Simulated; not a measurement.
# I(V) of Pd(100) / 3 layers LiF / Pd(100)

How much leaks through the barrier in Pd(100) / 3 layers LiF / Pd(100)?

Method: plane-wave DFT, PBE+D3(BJ), PAW files; relaxation of a short slab with its lowest layers held; PAW set soft_1, in the first sound run; inputs show where later runs differ.

## (1) The structure

The cell holds 14 atoms: 8 Pd, 3 F and 3 Li. Its edges and angles: a = 2.751 Å, b = 2.751 Å, c = 36.636 Å, α = 90.0°, β = 90.0°, γ = 90.0°. It derives from LiF and Pd. Vacuum lies along c.

## (2) Relaxing the junction's middle

The distances at the junction aren't known in advance. A short slab of four layers a side finds them cheaply; its lowest layers are held. D3(BJ) dispersion is added in case the barrier binds weakly; it also acts between the metal's atoms, where it tends to overbind.

Input file input.yaml:

```yaml
crystal:
  lattice:
    - [2.7505039575, 0.0, 0.0]
    - [0.0, 2.7505039575, 0.0]
    - [0.0, 0.0, 36.6363689958]
  atoms:
    - { symbol: Pd, position: [0.5, 0.5, 0.1637716882] }
    - { symbol: Pd, position: [0.0, 0.0, 0.2168582809] }
    - { symbol: Pd, position: [0.5, 0.5, 0.2699448737] }
    - { symbol: Pd, position: [0.0, 0.0, 0.3230314664] }
    - { symbol: F, position: [0.0, 0.0, 0.4021877824] }
    - { symbol: Li, position: [0.5, 0.5, 0.4021877824] }
    - { symbol: F, position: [0.5, 0.5, 0.4590570779] }
    - { symbol: Li, position: [0.0, 0.0, 0.4590570779] }
    - { symbol: F, position: [0.0, 0.0, 0.5159263735] }
    - { symbol: Li, position: [0.5, 0.5, 0.5159263735] }
    - { symbol: Pd, position: [0.0, 0.0, 0.5950826895] }
    - { symbol: Pd, position: [0.5, 0.5, 0.6481692822] }
    - { symbol: Pd, position: [0.0, 0.0, 0.701255875] }
    - { symbol: Pd, position: [0.5, 0.5, 0.7543424677] }
kpoints:
  mp_grid: { grid: [9, 9, 1] }
hamiltonian:
  xc: pbe
  dispersion: d3bj
  pseudopotentials: { kind: paw, paw: { folder: soft_1 } }
scf:
  occupations: { method: fermi_dirac, width: 0.1 }
relax:
  f_tol: 0.03
  max_steps: 80
  constraints: [{ sites: [0, 1] }]
output:
  write_potential: true
  write_density: true
  volumetric_format: npy
```

Run with:

```bash
$ dft run input.yaml --threads 4 --pin off --max-ram 15360MiB --backend cpu --events-out ev --progress --plain --runs-dir out
```

Numbers of over 12 decimals in the logs are rounded to 6 here.

The program printed:

```text
Warning: crystal.symmetry: narrowed to the stabiliser of the relax constraints — unitary ops 16 → 8; lowered at sites 0, 1, 12, 13 (the operations that carried what is held of a site onto what its image site leaves free; the constrained walk keeps no symmetry that its constraints do not admit)
Engine: dft, aarch64-unknown-linux-gnu
Pseudopotentials: kind: paw
Pseudopotential: Pd, paw, valence charge 18, recommended cutoff 420 eV (normal), soft_1/Pd.paw
Pseudopotential: F, paw, valence charge 7, recommended cutoff 420 eV (normal), soft_1/F.paw
Pseudopotential: Li, paw, valence charge 3, recommended cutoff 420 eV (normal), soft_1/Li.paw
Functional definition: PBE
  parameter kappa = 0.804
  parameter beta = 0.066725
  exchange = pbe_x(kappa = kappa, mu = beta*pi^2/3)
  correlation = pbe_c(beta = beta)
Crystal: 14 atoms, lattice volume = 277.164 Å³
Basis set: ecut = 420 eV, 5543 PW (Γ), exchange–correlation on 40×40×500 points (8 copies of the dense FFT grid, shifted against one another)
Bands: 105, of which v1, the nominal top of the filled ones, is band 87 counted from 1 (86 counted from 0)
Symmetry: 8 space group operations
k-points: 15 of 81
Non-local potential: Pd, projectors of the file, l = 0: 2, l = 1: 2, l = 2: 2, l = 3: 1
Non-local potential: F, projectors of the file, l = 0: 2, l = 1: 2, l = 2: 1
Non-local potential: Li, projectors of the file, l = 0: 3, l = 1: 2, l = 2: 1
PAW form: soft (Blöchl's): semilocal exchange-correlation on the pseudo side does not see the compensation charge
PAW one-centre angular grid: Pd, 590 points (default); XC on 64 Gauss nodes
PAW one-centre angular grid: F, 110 points (default); XC on 64 Gauss nodes
PAW one-centre angular grid: Li, 110 points (default); XC on 96 Gauss nodes
Initial density: superposition of atomic densities (neutral atoms: chi_scale 0, normalization atom)
Initial wavefunctions: pseudopotential atomic-orbital guess
Functional: x = pbe(κ = 0.804, μ = 0.219515), c = pbe(β = 0.066725)
SCF iter   1: F=—  HF=-58849.279372 eV  |F-HF|=—  |Δ(HF+E_count)|=         —  Δρ=1.49e-1  dr2=3.14e2  ethr=3.10e-3  ⟨swp⟩=8.0  Hψ=6641  notcnv=0  defer=13
preconditioner: auto → LDOS  [metal: Δε(μ)=0.002 eV  Ē_g=7.656 eV  σ=0.100 eV  W_gap=0.01  n_scr=80 (ndim 8)  ℏωp=22.1 eV  f_vac=0.333  D(μ)=13.72/eV (n_scr^D=126)  β→1.0]
SCF iter   2: F=—  HF=-58847.403433 eV  |F-HF|=—  |Δ(HF+E_count)|=    1.88e0  Δρ=1.34e-1  dr2=4.76e1  ethr=3.10e-3  ⟨swp⟩=3.7  Hψ=4221  notcnv=0  defer=51
SCF iter   3: F=—  HF=-58834.381770 eV  |F-HF|=—  |Δ(HF+E_count)|=    1.30e1  Δρ=2.04e-2  dr2=1.74e0  ethr=3.10e-3  ⟨swp⟩=3.1  Hψ=3816  notcnv=0  defer=92
SCF iter   4: F=—  HF=-58834.237051 eV  |F-HF|=—  |Δ(HF+E_count)|=   1.45e-1  Δρ=9.76e-3  dr2=9.76e-1  ethr=9.98e-4  ⟨swp⟩=2.5  Hψ=2701  notcnv=0  defer=101
SCF iter   5: F=—  HF=-58834.176629 eV  |F-HF|=—  |Δ(HF+E_count)|=   6.04e-2  Δρ=4.52e-3  dr2=3.15e-1  ethr=5.61e-4  ⟨swp⟩=2.3  Hψ=2745  notcnv=0  defer=97
SCF iter   6: F=—  HF=-58834.152409 eV  |F-HF|=—  |Δ(HF+E_count)|=   2.42e-2  Δρ=2.27e-3  dr2=5.05e-2  ethr=1.81e-4  ⟨swp⟩=2.2  Hψ=2092  notcnv=0  defer=97
SCF iter   7: F=—  HF=-58834.148810 eV  |F-HF|=—  |Δ(HF+E_count)|=   3.60e-3  Δρ=9.92e-4  dr2=6.62e-3  ethr=2.90e-5  ⟨swp⟩=2.1  Hψ=2368  notcnv=0  defer=89
SCF iter   8: F=—  HF=-58834.148285 eV  |F-HF|=—  |Δ(HF+E_count)|=   5.25e-4  Δρ=3.18e-4  dr2=1.03e-3  ethr=3.80e-6  ⟨swp⟩=2.2  Hψ=2285  notcnv=0  defer=89
SCF iter   9: F=—  HF=-58834.148373 eV  |F-HF|=—  |Δ(HF+E_count)|=   8.82e-5  Δρ=1.87e-4  dr2=4.78e-4  ethr=5.89e-7  ⟨swp⟩=2.1  Hψ=1819  notcnv=0  defer=89
SCF iter  10: F=—  HF=-58834.148357 eV  |F-HF|=—  |Δ(HF+E_count)|=   1.59e-5  Δρ=6.77e-5  dr2=7.94e-5  ethr=2.74e-7  ⟨swp⟩=2.0  Hψ=1840  notcnv=0  defer=89
SCF iter  11: F=-58834.148348 eV  HF=-58834.148357 eV  |F-HF|=8.58e-6  |Δ(HF+E_count)|=   3.66e-7  Δρ=3.70e-5  dr2=9.73e-6  ethr=1.29e-8  ⟨swp⟩=11.7  Hψ=13778  notcnv=0
SCF 1 converged in 11 iterations: F = -58834.148348 eV  dr2 = 9.73e-6
  greatest PAW one-centre occupation: 1.000 electrons in one spin orbital (limit 2), on the Li atom at site 7 (counted from 0), in its partial waves of l = 0
relax step   1: F+E_penalty+E_count = -58834.14834797 eV  Δ(F+E_penalty+E_count) = +0.000e0 eV  max|allowed force component| = 1.653e-1 eV/Å  Δτ_max = 0.0000 Å  (11 SCF iters, dr2 threshold 2.25e-5 eV, accepted)
Initial density: handed on by an earlier stage of this run
Initial wavefunctions: those handed on with the density
SCF iter   1: F=—  HF=-58834.357954 eV  |F-HF|=—  |Δ(HF+E_count)|=         —  Δρ=1.72e-2  dr2=8.20e0  ethr=3.10e-3  ⟨swp⟩=5.1  Hψ=4386  notcnv=0  defer=52
preconditioner: auto → LDOS  [metal: Δε(μ)=0.007 eV  Ē_g=9.431 eV  σ=0.100 eV  W_gap=0.02  n_scr=80 (ndim 8)  ℏωp=22.7 eV  f_vac=0.337  D(μ)=16.49/eV (n_scr^D=174)  β→1.0]
SCF iter   2: F=—  HF=-58834.289015 eV  |F-HF|=—  |Δ(HF+E_count)|=   6.89e-2  Δρ=9.55e-3  dr2=7.43e-1  ethr=3.10e-3  ⟨swp⟩=2.0  Hψ=2472  notcnv=0  defer=92
SCF iter   3: F=—  HF=-58834.206558 eV  |F-HF|=—  |Δ(HF+E_count)|=   8.25e-2  Δρ=5.70e-3  dr2=1.19e-1  ethr=4.27e-4  ⟨swp⟩=2.4  Hψ=2656  notcnv=0  defer=95
SCF iter   4: F=—  HF=-58834.179229 eV  |F-HF|=—  |Δ(HF+E_count)|=   2.73e-2  Δρ=9.10e-4  dr2=3.99e-3  ethr=6.86e-5  ⟨swp⟩=2.2  Hψ=2629  notcnv=0  defer=96
SCF iter   5: F=—  HF=-58834.178526 eV  |F-HF|=—  |Δ(HF+E_count)|=   7.03e-4  Δρ=4.47e-4  dr2=1.68e-3  ethr=2.30e-6  ⟨swp⟩=2.1  Hψ=2223  notcnv=0  defer=96
SCF iter   6: F=—  HF=-58834.178179 eV  |F-HF|=—  |Δ(HF+E_count)|=   3.48e-4  Δρ=3.03e-4  dr2=6.36e-4  ethr=9.63e-7  ⟨swp⟩=1.1  Hψ=1479  notcnv=0  defer=96
SCF iter   7: F=—  HF=-58834.178164 eV  |F-HF|=—  |Δ(HF+E_count)|=   1.46e-5  Δρ=1.52e-4  dr2=1.53e-4  ethr=3.65e-7  ⟨swp⟩=1.1  Hψ=1479  notcnv=0  defer=96
SCF iter   8: F=—  HF=-58834.178159 eV  |F-HF|=—  |Δ(HF+E_count)|=   5.19e-6  Δρ=5.08e-5  dr2=2.66e-5  ethr=8.82e-8  ⟨swp⟩=1.9  Hψ=1634  notcnv=0  defer=96
SCF iter   9: F=—  HF=-58834.178159 eV  |F-HF|=—  |Δ(HF+E_count)|=   6.67e-8  Δρ=1.88e-5  dr2=3.74e-6  ethr=1.53e-8  ⟨swp⟩=1.8  Hψ=1649  notcnv=0  defer=96
SCF iter  10: F=-58834.178159 eV  HF=-58834.178159 eV  |F-HF|=3.88e-7  |Δ(HF+E_count)|=   2.20e-7  Δρ=1.20e-5  dr2=5.08e-7  ethr=9.82e-10  ⟨swp⟩=11.2  Hψ=12181  notcnv=0
SCF 2 converged in 10 iterations: F = -58834.178159 eV  dr2 = 5.08e-7
relax step   2: F+E_penalty+E_count = -58834.17815862 eV  Δ(F+E_penalty+E_count) = -2.981e-2 eV  max|allowed force component| = 5.159e-2 eV/Å  Δτ_max = 0.1936 Å  (10 SCF iters, dr2 threshold 1.71e-6 eV, accepted)
[...]
SCF iter   4: F=—  HF=-58834.196192 eV  |F-HF|=—  |Δ(HF+E_count)|=   4.77e-2  Δρ=7.64e-4  dr2=9.96e-3  ethr=1.48e-4  ⟨swp⟩=2.1  Hψ=2599  notcnv=0  defer=95
SCF iter   5: F=—  HF=-58834.195444 eV  |F-HF|=—  |Δ(HF+E_count)|=   7.48e-4  Δρ=4.18e-4  dr2=1.85e-3  ethr=5.72e-6  ⟨swp⟩=2.3  Hψ=2261  notcnv=0  defer=94
SCF iter   6: F=—  HF=-58834.195410 eV  |F-HF|=—  |Δ(HF+E_count)|=   3.35e-5  Δρ=2.58e-4  dr2=5.24e-4  ethr=1.06e-6  ⟨swp⟩=1.3  Hψ=1645  notcnv=0  defer=94
SCF iter   7: F=—  HF=-58834.195403 eV  |F-HF|=—  |Δ(HF+E_count)|=   7.31e-6  Δρ=1.36e-4  dr2=1.25e-4  ethr=3.01e-7  ⟨swp⟩=1.1  Hψ=1526  notcnv=0  defer=94
SCF iter   8: F=—  HF=-58834.195399 eV  |F-HF|=—  |Δ(HF+E_count)|=   4.64e-6  Δρ=5.49e-5  dr2=1.94e-5  ethr=7.19e-8  ⟨swp⟩=1.5  Hψ=1625  notcnv=0  defer=94
SCF iter   9: F=—  HF=-58834.194564 eV  |F-HF|=—  |Δ(HF+E_count)|=   8.35e-4  Δρ=1.70e-5  dr2=3.64e-6  ethr=1.12e-8  ⟨swp⟩=2.1  Hψ=2380  notcnv=0  defer=90
SCF iter  10: F=—  HF=-58834.194564 eV  |F-HF|=—  |Δ(HF+E_count)|=   2.12e-7  Δρ=1.00e-5  dr2=7.66e-7  ethr=2.09e-9  ⟨swp⟩=2.0  Hψ=1704  notcnv=0  defer=90
SCF iter  11: F=-58834.194564 eV  HF=-58834.194564 eV  |F-HF|=3.88e-8  |Δ(HF+E_count)|=   1.32e-7  Δρ=3.48e-6  dr2=8.83e-8  ethr=5.75e-11  ⟨swp⟩=8.8  Hψ=11542  notcnv=0
SCF 3 converged in 11 iterations: F = -58834.194564 eV  dr2 = 8.83e-8
relax step   3: F+E_penalty+E_count = -58834.19456411 eV  Δ(F+E_penalty+E_count) = -1.641e-2 eV  max|allowed force component| = 1.121e-1 eV/Å  Δτ_max = 0.1949 Å  (11 SCF iters, accepted)
[...]
relax step   4: F+E_penalty+E_count = -58834.20659550 eV  Δ(F+E_penalty+E_count) = -1.203e-2 eV  max|allowed force component| = 1.023e-1 eV/Å  Δτ_max = 0.1954 Å  (11 SCF iters, dr2 threshold 1.22e-6 eV, accepted)
[...]
relax step   5: F+E_penalty+E_count = -58834.20928068 eV  Δ(F+E_penalty+E_count) = -2.685e-3 eV  max|allowed force component| = 3.087e-2 eV/Å  Δτ_max = 0.0821 Å  (8 SCF iters, dr2 threshold 8.70e-6 eV, accepted)
SCF iter   1: F=—  HF=-58834.215507 eV  |F-HF|=—  |Δ(HF+E_count)|=         —  Δρ=2.27e-3  dr2=5.43e-2  ethr=5.55e-4  ⟨swp⟩=3.4  Hψ=3019  notcnv=0  defer=85
preconditioner: auto → LDOS  [metal: Δε(μ)=0.019 eV  Ē_g=9.531 eV  σ=0.100 eV  W_gap=0.05  n_scr=80 (ndim 8)  ℏωp=22.7 eV  f_vac=0.346  D(μ)=16.83/eV (n_scr^D=190)  β→1.0]
SCF iter   2: F=—  HF=-58834.214024 eV  |F-HF|=—  |Δ(HF+E_count)|=   1.48e-3  Δρ=1.62e-3  dr2=2.05e-2  ethr=3.12e-5  ⟨swp⟩=2.0  Hψ=2666  notcnv=0  defer=85
SCF iter   3: F=—  HF=-58834.210703 eV  |F-HF|=—  |Δ(HF+E_count)|=   3.32e-3  Δρ=4.60e-4  dr2=9.01e-4  ethr=1.18e-5  ⟨swp⟩=2.0  Hψ=2614  notcnv=0  defer=85
SCF iter   4: F=—  HF=-58834.210547 eV  |F-HF|=—  |Δ(HF+E_count)|=   1.56e-4  Δρ=1.16e-4  dr2=1.26e-4  ethr=5.18e-7  ⟨swp⟩=2.9  Hψ=2809  notcnv=0  defer=85
SCF iter   5: F=—  HF=-58834.210526 eV  |F-HF|=—  |Δ(HF+E_count)|=   2.01e-5  Δρ=4.96e-5  dr2=2.20e-5  ethr=7.25e-8  ⟨swp⟩=2.1  Hψ=2102  notcnv=0  defer=85
SCF iter   6: F=—  HF=-58834.210275 eV  |F-HF|=—  |Δ(HF+E_count)|=   2.51e-4  Δρ=3.22e-5  dr2=8.02e-6  ethr=1.27e-8  ⟨swp⟩=2.1  Hψ=2275  notcnv=0  defer=85
SCF iter   7: F=—  HF=-58834.210275 eV  |F-HF|=—  |Δ(HF+E_count)|=   2.09e-7  Δρ=1.53e-5  dr2=2.45e-6  ethr=4.61e-9  ⟨swp⟩=1.6  Hψ=1508  notcnv=0  defer=85
SCF iter   8: F=—  HF=-58834.210275 eV  |F-HF|=—  |Δ(HF+E_count)|=   4.52e-8  Δρ=7.44e-6  dr2=4.62e-7  ethr=1.41e-9  ⟨swp⟩=1.9  Hψ=1742  notcnv=0  defer=85
SCF iter   9: F=-58834.210275 eV  HF=-58834.210275 eV  |F-HF|=2.11e-8  |Δ(HF+E_count)|=   4.87e-8  Δρ=3.12e-6  dr2=4.24e-8  ethr=5.75e-11  ⟨swp⟩=9.8  Hψ=10713  notcnv=0
SCF 6 converged in 9 iterations: F = -58834.210275 eV  dr2 = 4.24e-8
relax step   6: F+E_penalty+E_count = -58834.21027513 eV  Δ(F+E_penalty+E_count) = -9.945e-4 eV  max|allowed force component| = 1.918e-2 eV/Å  Δτ_max = 0.0313 Å  (9 SCF iters, accepted)
NSCF: frozen V_eff on 15 k-points
the band table was solved once a step of the walk had ended and its energy, with any forces and stress, was formed, with the checks that follow a solve (8336 applications of the Hamiltonian). They found nothing against the state; the energy, forces and stress were not computed again (output.eigenvalues in the input reference)
WARN: The output density's exchange-correlation potential varies sharply where the density is thin. Do not read a vacuum level from v_tot or v_xc, or from such a field of the output density. On a cell that repeats whose density bears no net charge and no dipole along the vacuum's axis use v_es (v_loc + v_h of the components); under efield.dipole_correction with no amplitude use v_es + v_field, which holds any externa [...]
SCF converged after 9 iterations
Free energy (F): -58834.210275 eV
Harris-Foulkes:  -58834.210275 eV  (|F-HF|=2.11e-8)
Internal energy: -58833.685150 eV  (E = F + TS)
E sigma→0 (E₀):  -58833.947713 eV
Entropy (-TS):   -0.525125 eV (-37.509 meV/atom)
Fermi energy:    7.204594 eV
--- Per-component energies (eV) ---
  E_band       = -3156.482708
  E_kinetic    = 4238.703256
  E_local      = -257216.731330  (includes V_loc(G=0)·N_el)
  E_nonlocal   = 3172.162523
  E_hartree    = 126035.718612
  E_xc         = -1366.011199
  E_vxc        = -1731.918955  (∫ρ·V_xc dr)
  E_paw        = -31177.796784  (= ΣΔE_a)
  E_vpaw       = -3690.125159  (= ΣTr[D̂ρ^β])
  E_aug_tail   = 0.004890  (compensation charges beyond the density's cutoff)
  E_ewald      = 97485.592391
  E_disp       = -5.327509  (pairwise vdW)
  E_smearing   = -0.525125  (= −TS)
  E_closure    = 0.000000  (closes the sum)
  Σ components = -58834.210275   (vs F -58834.210275, Δ=0.00e0)
--- Forces (eV/Å), atoms counted from 1 ---
  atom   1  Pd    -0.00000000    -0.00000000    -0.00609615
  atom   2  Pd     0.00000000     0.00000000     0.00614916
  atom   3  Pd     0.00000000     0.00000000     0.00175651
  atom   4  Pd    -0.00000000    -0.00000000    -0.00409244
  atom   5  F     -0.00000000    -0.00000000    -0.00744796
  atom   6  Li     0.00000000     0.00000000     0.01918270
  atom   7  F     -0.00000000    -0.00000000    -0.00627444
  atom   8  Li     0.00000000     0.00000000     0.00287847
  atom   9  F      0.00000000     0.00000000     0.00960943
  atom  10  Li    -0.00000000     0.00000000    -0.01605157
  atom  11  Pd     0.00000000    -0.00000000     0.00154604
  atom  12  Pd    -0.00000000     0.00000000    -0.00202628
  atom  13  Pd     0.00000000     0.00000000     0.00065921
  atom  14  Pd     0.00000000     0.00000000     0.00012548
  max |Σ_I F_I| component: 8.18e-5 eV/Å
--- Band table (eV; the first three rows and the last of 15) ---
  k-point 0: bands = [... 83 lower, 6.6089, 6.6089, 7.0277, 7.0280, 7.1888, 7.1889, 7.2965, 7.2965, ... 14 higher]
  k-point 1: bands = [... 83 lower, 6.8178, 6.8180, 6.8423, 6.8427, 7.0884, 7.0885, 7.2215, 7.2285, ... 14 higher]
  k-point 2: bands = [... 83 lower, 6.5601, 6.5604, 6.6894, 6.6896, 7.1325, 7.1325, 7.2809, 7.2810, ... 14 higher]
  k-point 14: bands = [... 83 lower, 7.6002, 7.6004, 7.6754, 7.6761, 10.8672, 10.8681, 12.0912, 12.0922, ... 14 higher]
--- Relaxed structure (6 steps of the walk, 6 accepted, 0 SCFs on fresh bases) ---
  F+E_penalty+E_count = -58834.21027513 eV   max|allowed force component| = 1.918e-2 eV/Å
  atoms:
    - { symbol: Pd, position: [0.5, 0.5, 0.163772] }
    - { symbol: Pd, position: [0.0, 0.0, 0.216858] }
    - { symbol: Pd, position: [0.5, 0.5, 0.270001] }
    - { symbol: Pd, position: [6.253053247276073e-19, 0.0, 0.323273] }
    - { symbol: F, position: [-1.944578634668441e-17, 0, 0.394674] }
    - { symbol: Li, position: [0.5, 0.5, 0.394087] }
    - { symbol: F, position: [0.5, 0.5, 0.450420] }
    - { symbol: Li, position: [-2.2486251474540234e-17, 0, 0.450368] }
    - { symbol: F, position: [-2.5372426148010405e-17, 0, 0.506122] }
    - { symbol: Li, position: [0.5, 0.5, 0.506617] }
    - { symbol: Pd, position: [-4.548980665813332e-17, 0, 0.577505] }
    - { symbol: Pd, position: [0.5, 0.5, 0.630774] }
    - { symbol: Pd, position: [-4.488820821664937e-17, 0, 0.683910] }
    - { symbol: Pd, position: [0.5, 0.5, 0.737028] }
```

Elapsed: 90 s, on 4 threads of Arm Neoverse V1, shared host; peak memory 1 GiB; 5.9 min of CPU time.

Relaxation path:

| step | energy less that of the first step (eV) | largest force component (eV/Å) |
| --- | --- | --- |
| 1 | 0.0000 | 0.1653 |
| 2 | -0.0298 | 0.0516 |
| 3 | -0.0462 | 0.1121 |
| 4 | -0.0582 | 0.1023 |
| 5 | -0.0609 | 0.0309 |
| 6 | -0.0619 | 0.0192 |

The atoms that moved most (Å):

| atom | dx | dy | dz | length |
| --- | --- | --- | --- | --- |
| Pd11 | 0.000 | 0.000 | -0.644 | 0.644 |
| Pd12 | 0.000 | 0.000 | -0.637 | 0.637 |
| Pd13 | 0.000 | 0.000 | -0.635 | 0.635 |
| Pd14 | 0.000 | 0.000 | -0.634 | 0.634 |
| F9 | 0.000 | 0.000 | -0.359 | 0.359 |
| Li10 | 0.000 | 0.000 | -0.341 | 0.341 |
| Li8 | 0.000 | 0.000 | -0.318 | 0.318 |
| F7 | 0.000 | 0.000 | -0.316 | 0.316 |

This step gave:

| Item | Value |
| --- | --- |
| free energy | -58834.2103 eV |
| energy at zero smearing | -58833.9477 eV |
| Fermi energy | 7.205 eV |

The largest force component on a free atom ends at 0.019 eV/Å, under the tolerance of 0.03, after 6 steps.

(Continued in part 2 of 2.)

[Logs are printed without paths, hosts, clocks, repeated set-up lines and the standing remarks that a program may print on its own settings, such as how far it seeks lower states.]

[Hosts, paths, dates, database ids (printed as entryN), source tags and the programs' standing remarks are cut or masked in the printed files.]
